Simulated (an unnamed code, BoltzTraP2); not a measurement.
## Carriers in KLiCl2 (invented, CuAu-ordered zincblende type)

Aim: where do the bands of KLiCl2 (invented, CuAu-ordered zincblende type) have their extrema, how heavy are electrons and holes, and what Seebeck coefficient follows?

Main program and level: unnamed code; DFT PBEsol, scalar-relativistic, plane waves, PAW.

## 1. Set-up

The structure is tetragonal, space group P-4m2 (No. 115). Conventional cell: a = 4.422 Å, b = 4.422 Å, c = 6.254 Å, α = 90.00°, β = 90.00°, γ = 90.00°. Nearest to Li lie 4 Cl at 2.71 Å. K has 4 Cl at 2.71 Å nearest. Nearest to Cl lie 2 K at 2.71 Å and 2 Li at 2.71 Å. Farther neighbours and most contacts between anions are not listed.

## 2. A first look on a coarse mesh

A cheap first run: it tells metal from semiconductor and sets the mesh and the occupations of what follows.

The input, input.yaml:

```yaml
crystal:
  lattice:
    - [4.42198, 0.0, 0.0]
    - [0.0, 4.42198, 0.0]
    - [0.0, 0.0, 6.25363]
  atoms:
    - { symbol: Li, position: [0.0, 0.0, 0.0] }
    - { symbol: K, position: [0.5, 0.5, 0.5] }
    - { symbol: Cl, position: [0.0, 0.5, 0.25] }
    - { symbol: Cl, position: [0.5, 0.0, 0.75] }
kpoints:
  mp_grid: { grid: [4, 4, 4] }
hamiltonian:
  xc: pbesol
scf:
  occupations: { method: gaussian, width: 0.1 }
output:
  forces: true
  stress: true
  eigenvalues: true
```

On the command line:

```console
$ dft run input.yaml --threads 2 --pin off --max-ram 5120MiB --backend cpu --events-out ev --progress --plain --runs-dir out
```

Numbers of over 12 decimals in the logs are rounded to 6 here.

Log:

```text
Engine: dft, aarch64-unknown-linux-gnu
Pseudopotentials: kind: paw
Pseudopotential: Li, paw, valence charge 3, recommended cutoff 420 eV (normal), Li.paw
Pseudopotential: K, paw, valence charge 9, recommended cutoff 420 eV (normal), K.paw
Pseudopotential: Cl, paw, valence charge 7, recommended cutoff 420 eV (normal), Cl.paw
Functional definition: PBEsol
  exchange = pbesol_x
  correlation = pbesol_c
Crystal: 4 atoms, lattice volume = 122.283 Å³
Basis set: ecut = 420 eV, 2429 PW (Γ), exchange–correlation on 60×60×90 points (8 copies of the dense FFT grid, shifted against one another)
Bands: 17, of which v1, the nominal top of the filled ones, is band 13 counted from 1 (12 counted from 0)
Symmetry: 8 space group operations
Space group: P-4m2 (ITA 115), of the structure as read, at distance tolerance 5.0e-5 Å
k-points: 18 of 64 (time reversal used)
Non-local potential: Li, projectors of the file, l = 0: 3, l = 1: 2, l = 2: 1
Non-local potential: K, projectors of the file, l = 0: 3, l = 1: 2, l = 2: 2
Non-local potential: Cl, projectors of the file, l = 0: 2, l = 1: 2, l = 2: 2
PAW form: soft (Blöchl's): semilocal exchange-correlation on the pseudo side does not see the compensation charge
PAW frozen core: K, regenerated for the run's functional, and the local potential with it (the file was generated under x = pbe(κ = 0.804, μ = 0.219515), c = pbe(β = 0.066725))
PAW frozen core: Cl, regenerated for the run's functional, and the local potential with it (the file was generated under x = pbe(κ = 0.804, μ = 0.219515), c = pbe(β = 0.066725))
PAW one-centre angular grid: Li, 110 points (default); XC on 64 Gauss nodes
PAW one-centre angular grid: K, 110 points (default); XC on 64 Gauss nodes
PAW one-centre angular grid: Cl, 110 points (default); XC on 64 Gauss nodes
Initial density: superposition of atomic densities (neutral atoms: chi_scale 0, normalization atom), corrected by the library's trained network
Initial wavefunctions: pseudopotential atomic-orbital guess
Functional: x = pbesol(κ = 0.804, μ = 0.123457), c = pbesol(β = 0.046)
SCF iter   1: F=—  HF=-3847.131219 eV  |F-HF|=—  |Δ(HF+E_count)|=         —  Δρ=2.67e-3  dr2=1.21e-2  ethr=1.77e-3  ⟨swp⟩=6.4  Hψ=1713  notcnv=0
preconditioner: auto → Resta (q_TF=auto, 2.108 Å⁻¹)  ε∞=2.5  [insulator: Δε(μ)=4.842 eV  Ē_g=12.826 eV  σ=0.100 eV  W_gap=1.00  n_scr=20 (ndim 8)  ℏωp=15.8 eV  f_vac=0.194  D(μ)=0.00/eV (n_scr^D=0)  ε∞_Penn≈2.5]
SCF iter   2: F=—  HF=-3847.126357 eV  |F-HF|=—  |Δ(HF+E_count)|=   4.86e-3  Δρ=1.00e-3  dr2=1.49e-3  ethr=4.66e-5  ⟨swp⟩=2.6  Hψ=620  notcnv=0
SCF iter   3: F=—  HF=-3847.126006 eV  |F-HF|=—  |Δ(HF+E_count)|=   3.52e-4  Δρ=2.83e-4  dr2=1.09e-4  ethr=5.73e-6  ⟨swp⟩=2.0  Hψ=540  notcnv=0
SCF iter   4: F=—  HF=-3847.126045 eV  |F-HF|=—  |Δ(HF+E_count)|=   3.93e-5  Δρ=5.32e-5  dr2=6.63e-6  ethr=4.20e-7  ⟨swp⟩=2.8  Hψ=521  notcnv=0
SCF iter   5: F=—  HF=-3847.126049 eV  |F-HF|=—  |Δ(HF+E_count)|=   4.43e-6  Δρ=1.82e-5  dr2=6.33e-7  ethr=2.55e-8  ⟨swp⟩=2.0  Hψ=414  notcnv=0
SCF iter   6: F=-3847.126051 eV  HF=-3847.126051 eV  |F-HF|=1.70e-7  |Δ(HF+E_count)|=   1.72e-6  Δρ=3.94e-6  dr2=2.43e-8  ethr=3.85e-10  ⟨swp⟩=6.2  Hψ=1575  notcnv=0
SCF 1 converged in 6 iterations: F = -3847.126051 eV  dr2 = 2.43e-8
  greatest PAW one-centre occupation: 0.999 electrons in one spin orbital (limit 2), on the Li atom at site 0 (counted from 0), in its partial waves of l = 0
SCF converged after 6 iterations
Free energy (F): -3847.126051 eV
Harris-Foulkes:  -3847.126051 eV  (|F-HF|=1.70e-7)
Internal energy: -3847.126051 eV  (E = F + TS)
E sigma→0 (E₀):  -3847.126051 eV
Fermi energy:    1.722317 eV
--- Per-component energies (eV) ---
  E_band       = -273.014642
  E_kinetic    = 600.299456
  E_local      = -1474.895895  (includes V_loc(G=0)·N_el)
  E_nonlocal   = 38.551858
  E_hartree    = 510.452637
  E_xc         = -357.212767
  E_vxc        = -421.680324  (∫ρ·V_xc dr)
  E_paw        = -2065.393216  (= ΣΔE_a)
  E_vpaw       = -36.197306  (= ΣTr[D̂ρ^β])
  E_aug_tail   = 0.000197  (compensation charges beyond the density's cutoff)
  E_ewald      = -1099.193069
  E_core_change = 0.264749  (= ΣΔE_core)
  E_smearing   = -0.000000  (= −TS)
  E_closure    = 0.000000  (closes the sum)
  Σ components = -3847.126051   (vs F -3847.126051, Δ=0.00e0)
--- Forces (eV/Å), atoms counted from 1 ---
  atom   1  Li    -0.00000000     0.00000000     0.00000000
  atom   2  K     -0.00000000     0.00000000     0.00000000
  atom   3  Cl    -0.00000000     0.00000000    -1.47294771
  atom   4  Cl     0.00000000     0.00000000     1.47294771
  max |Σ_I F_I| component: 2.22e-16 eV/Å
--- Stress (GPa, compression-positive) ---
        1.835397       0.000000       0.000000
        0.000000       1.835397       0.000000
        0.000000       0.000000       1.804494
  P = ⅓ Tr σ = 1.8251 GPa (18.251 kbar)
--- Band table (eV; the first three rows and the last of 18) ---
  k-point 0: bands = [... 9 lower, -1.1069, -0.9787, -0.9022, -0.9022, 4.1671, 5.7103, 7.6156, 9.0733]
  k-point 1: bands = [... 9 lower, -1.1643, -1.1134, -0.8431, -0.8431, 4.5602, 5.7993, 7.6456, 9.0189]
  k-point 2: bands = [... 9 lower, -1.2056, -1.2056, -0.8000, -0.8000, 5.2991, 5.5359, 7.8370, 8.2607]
  k-point 17: bands = [... 9 lower, -1.2217, -1.0612, -1.0612, -1.0165, 6.3181, 6.3181, 7.5796, 8.1192]
```

Wall time 1.4 s (2 threads of Arm Neoverse V2, shared host); peak memory 0.31 GiB; 2.7 s of CPU time.

A gap read on the k-mesh alone can miss the band edges.

Numbers from this step:

```
free energy                         : -3847.1261 eV
pressure                            : 1.825 GPa
energy per atom                     : -961.7815 eV
volume per atom                     : 30.57 Å³
VBM k                               : -0.5, -0.5, 0
CBM k                               : 0, 0, 0
gap on the ground-state mesh        : 4.890 eV
direct gap on the ground-state mesh : 5.069 eV
```

Force by atom:

```csv
atom,x (eV/Å),y (eV/Å),z (eV/Å),size
Li1,0.00,0.00,0.00,0.00
K2,0.00,0.00,0.00,0.00
Cl3,0.00,0.00,-1.47,1.47
Cl4,0.00,0.00,1.47,1.47
```

The cell starts compressed (1.8 GPa), and the mesh shows a gap of 4.89 eV.

## 3. Rough relaxation

The start is far from rest, so a rough relaxation on the coarse mesh comes first.

Edit input.yaml of step 2 so:

```diff
@@ -20 +20,6 @@
   eigenvalues: true
+relax:
+  adjacent_minimum: "off"
+  f_tol: 0.05
+  max_steps: 80
+  cell: { stress_tol: 0.5 }
```

Log:

```text
[...]
Crystal: 4 atoms, lattice volume = 122.283 Å³
Basis set: ecut = 420 eV, 2429 PW (Γ), exchange–correlation on 60×60×90 points (8 copies of the dense FFT grid, shifted against one another)
Bands: 17, of which v1, the nominal top of the filled ones, is band 13 counted from 1 (12 counted from 0)
Symmetry: 8 space group operations
[...]
k-points: 18 of 64 (time reversal used)
[...]
SCF iter   1: F=—  HF=-3847.131219 eV  |F-HF|=—  |Δ(HF+E_count)|=         —  Δρ=2.67e-3  dr2=1.21e-2  ethr=1.77e-3  ⟨swp⟩=6.4  Hψ=1713  notcnv=0
[...]
SCF iter   6: F=-3847.126051 eV  HF=-3847.126051 eV  |F-HF|=1.70e-7  |Δ(HF+E_count)|=   1.72e-6  Δρ=3.94e-6  dr2=2.43e-8  ethr=3.85e-10  ⟨swp⟩=6.3  Hψ=1569  notcnv=0
SCF 1 converged in 6 iterations: F = -3847.126051 eV  dr2 = 2.43e-8
[...]
relax step   1: F+E_penalty+E_count = -3847.12605125 eV  Δ(F+E_penalty+E_count) = +0.000e0 eV  max|allowed force component| = 1.473e0 eV/Å  Δτ_max = 0.0000 Å  P = +1.825 GPa  Ω = 122.283 Å³  (6 SCF iters, dr2 threshold 1.00e-7 eV, accepted)
Crystal: 4 atoms, lattice volume = 124.007 Å³
Basis set: ecut = 420 eV, 2477 PW (Γ), exchange–correlation on 60×60×90 points (8 copies of the dense FFT grid, shifted against one another)
[...]
iter 1 solved again at ethr=8.13e-5 eV; its pass at ethr=3.10e-3 eV (dr2=2.11e-2 eV) is discarded
[...]
SCF iter   6: F=-3847.567829 eV  HF=-3847.567829 eV  |F-HF|=9.62e-8  |Δ(HF+E_count)|=   1.74e-6  Δρ=5.23e-6  dr2=4.65e-8  ethr=1.54e-9  ⟨swp⟩=6.6  Hψ=1613  notcnv=0
SCF 2 converged in 6 iterations: F = -3847.567829 eV  dr2 = 4.65e-8
relax step   2: F+E_penalty+E_count = -3847.56782899 eV  Δ(F+E_penalty+E_count) = -4.418e-1 eV  max|allowed force component| = 7.579e-1 eV/Å  Δτ_max = 0.1950 Å  P = +0.072 GPa  Ω = 124.007 Å³  energy of the carried Pulay correction = -1.117e-5 eV  (6 SCF iters, dr2 threshold 4.00e-7 eV, accepted)
Crystal: 4 atoms, lattice volume = 120.450 Å³
Basis set: ecut = 420 eV, 2389 PW (Γ), exchange–correlation on 60×60×90 points (8 copies of the dense FFT grid, shifted against one another)
[...]
SCF iter   6: F=-3847.761091 eV  HF=-3847.761091 eV  |F-HF|=2.90e-7  |Δ(HF+E_count)|=   2.13e-6  Δρ=6.16e-6  dr2=6.76e-8  ethr=1.54e-9  ⟨swp⟩=6.6  Hψ=1544  notcnv=0
SCF 3 converged in 6 iterations: F = -3847.761091 eV  dr2 = 6.76e-8
relax step   3: F+E_penalty+E_count = -3847.76109094 eV  Δ(F+E_penalty+E_count) = -1.933e-1 eV  max|allowed force component| = 1.629e-1 eV/Å  Δτ_max = 0.1958 Å  P = -0.349 GPa  Ω = 120.450 Å³  energy of the carried Pulay correction = +1.206e-5 eV  (6 SCF iters, dr2 threshold 4.00e-7 eV, accepted)
[...]
relax step   4: F+E_penalty+E_count = -3847.77431157 eV  Δ(F+E_penalty+E_count) = -1.322e-2 eV  max|allowed force component| = 5.299e-2 eV/Å  Δτ_max = 0.0686 Å  P = -0.066 GPa  Ω = 117.139 Å³  energy of the carried Pulay correction = +3.430e-5 eV  (5 SCF iters, dr2 threshold 4.00e-7 eV, accepted)
[...]
relax step   5: F+E_penalty+E_count = -3847.77508433 eV  Δ(F+E_penalty+E_count) = -7.728e-4 eV  max|allowed force component| = 5.522e-3 eV/Å  Δτ_max = 0.0133 Å  P = -0.053 GPa  Ω = 117.254 Å³  energy of the carried Pulay correction = +3.352e-5 eV  (4 SCF iters, dr2 threshold 1.75e-7 eV, accepted)
[...]
SCF iter   1: F=—  HF=-3847.775058 eV  |F-HF|=—  |Δ(HF+E_count)|=         —  Δρ=9.29e-6  dr2=5.05e-8  ethr=5.16e-7  ⟨swp⟩=2.9  Hψ=2525  notcnv=0
eigensolver tolerance schedule: the retry pair's looser diagonalisation over-reported the residual by 2655.08 of it (diagonalisation noise at 0.79 of the residual, at the tolerance the schedule requests for it); recorded, not acted on — ethr = c·dr2/N_el stays at c = 1.0e-1
[...]
SCF iter   2: F=—  HF=-3847.775052 eV  |F-HF|=—  |Δ(HF+E_count)|=   6.53e-6  Δρ=5.16e-6  dr2=2.01e-8  ethr=1.94e-10  ⟨swp⟩=2.2  Hψ=565  notcnv=0
SCF iter   3: F=-3847.775052 eV  HF=-3847.775052 eV  |F-HF|=4.38e-10  |Δ(HF+E_count)|=   3.80e-8  Δρ=1.61e-6  dr2=2.75e-9  ethr=1.54e-11  ⟨swp⟩=4.5  Hψ=1485  notcnv=0
SCF 6 converged in 3 iterations: F = -3847.775052 eV  dr2 = 2.75e-9
relax step   6: F+E_penalty+E_count = -3847.77505170 eV  Δ(F+E_penalty+E_count) = +3.262e-5 eV  max|allowed force component| = 5.527e-3 eV/Å  Δτ_max = 0.0000 Å  P = -0.053 GPa  Ω = 117.254 Å³  stress off target by 6.02e-2 GPa  SCF on the basis re-selected at this cell (its energy is not comparable with the rows above)  (3 SCF iters)
basis re-selected at this cell: Δ(F+E_penalty+E_count) = +3.262e-5 eV, ΔP = +0.000 GPa vs the last step (what re-selecting the basis moved, of the pressure what is left beyond the Pulay correction that the steps carried, after the strain that the cell walked since its last selection, with what the two solves' SCF thresholds leave and, on support functions, any second-order correction that the steps lacked; it is no m [...]
SCF converged after 3 iterations
Free energy (F): -3847.775052 eV
[...]
Internal energy: -3847.775052 eV  (E = F + TS)
E sigma→0 (E₀):  -3847.775052 eV
Fermi energy:    2.113014 eV
[...]
--- Forces (eV/Å), atoms counted from 1 ---
  atom   1  Li     0.00000000     0.00000000     0.00000000
  atom   2  K      0.00000000     0.00000000     0.00000000
  atom   3  Cl     0.00000000     0.00000000     0.00552678
  atom   4  Cl     0.00000000     0.00000000    -0.00552678
  max |Σ_I F_I| component: 1.46e-16 eV/Å
--- Stress (GPa, compression-positive) ---
       -0.060245       0.000000      -0.000000
        0.000000      -0.060245      -0.000000
       -0.000000      -0.000000      -0.037511
  P = ⅓ Tr σ = -0.0527 GPa (-0.527 kbar)
--- Band table (eV; the first three rows and the last of 18) ---
  k-point 0: bands = [... 9 lower, -1.1120, -0.5183, -0.3309, -0.3309, 4.4619, 5.9136, 7.5736, 9.5209]
  k-point 1: bands = [... 9 lower, -1.1362, -0.6751, -0.3032, -0.3032, 4.8771, 6.1362, 7.5258, 9.1601]
  k-point 2: bands = [... 9 lower, -1.1562, -0.8810, -0.2771, -0.2771, 5.4785, 6.3157, 7.3340, 8.5953]
  k-point 17: bands = [... 9 lower, -1.1230, -0.8624, -0.8624, -0.5311, 6.8220, 6.8532, 6.8532, 9.8611]
--- Relaxed structure (5 steps of the walk, 5 accepted, 1 SCFs on fresh bases) ---
  F+E_penalty+E_count = -3847.77505170 eV   max|allowed force component| = 5.527e-3 eV/Å   (the final SCF, on the basis selected at the relaxed cell)
  cell:  # Å, volume = 117.2537 Å³
    - [4.321156, 0, 0]
    - [0, 4.321156, 0.0]
    - [0, 0.0, 6.279525]
  atoms:
    - { symbol: Li, position: [0, 0, -2.288505824106744e-18] }
    - { symbol: K, position: [0.5, 0.5, 0.5] }
    - { symbol: Cl, position: [0, 0.5, 0.178670] }
    - { symbol: Cl, position: [0.5, 0, 0.821330] }
```

Wall time 9.6 s (2 threads); peak memory 0.34 GiB; 19 s of CPU time.

Relaxation path:

```csv
step,energy less that of the first step (eV),largest force component (eV/Å),pressure (GPa),volume (Å³)
1,0.0000,1.4729,1.83,122.28
2,-0.4418,0.7579,0.07,124.01
3,-0.6350,0.1629,-0.35,120.45
4,-0.6483,0.0530,-0.07,117.14
5,-0.6490,0.0055,-0.05,117.25
6*,-0.6490,0.0055,-0.05,117.25
```

Relaxation steps marked * repeat the geometry before them on a plane-wave basis chosen anew for their cell, so energy and pressure can jump there.

Forces are held to the 8 operations that the run works with; a distortion that breaks them can't arise in this run.

```csv
"conventional cell, symmetrised",before,after,change
a (Å),4.422,4.321,-2.3 %
b (Å),4.422,4.321,-2.3 %
c (Å),6.254,6.280,+0.4 %
volume (Å³/atom),30.57,29.31,-4.1 %
```

The atoms that moved most (Å, as changes of fractional coordinates times the final cell):

```csv
atom,dx,dy,dz,length
Cl4,0.000,0.000,0.448,0.448
Cl3,0.000,0.000,-0.448,0.448
```

This step gave:

```
free energy                         : -3847.7751 eV
pressure                            : -0.05267 GPa
energy per atom                     : -961.9438 eV
volume per atom                     : 29.31 Å³
gap on the ground-state mesh        : 4.698 eV
direct gap on the ground-state mesh : 4.793 eV
```

The relaxation ends with a largest force component of 0.0055 eV/Å and a pressure of -0.05 GPa.

(Continued in part 2 of 4.)

[Launcher and loader lines and one remark on files are left out of these logs.]

[Logs are printed without paths, hosts, clocks, repeated set-up lines and the standing remarks that a program may print on its own settings, such as how far it seeks lower states.]

[Hosts, paths, dates, database ids (printed as entryN), source tags and the programs' standing remarks are cut or masked in the printed files.]
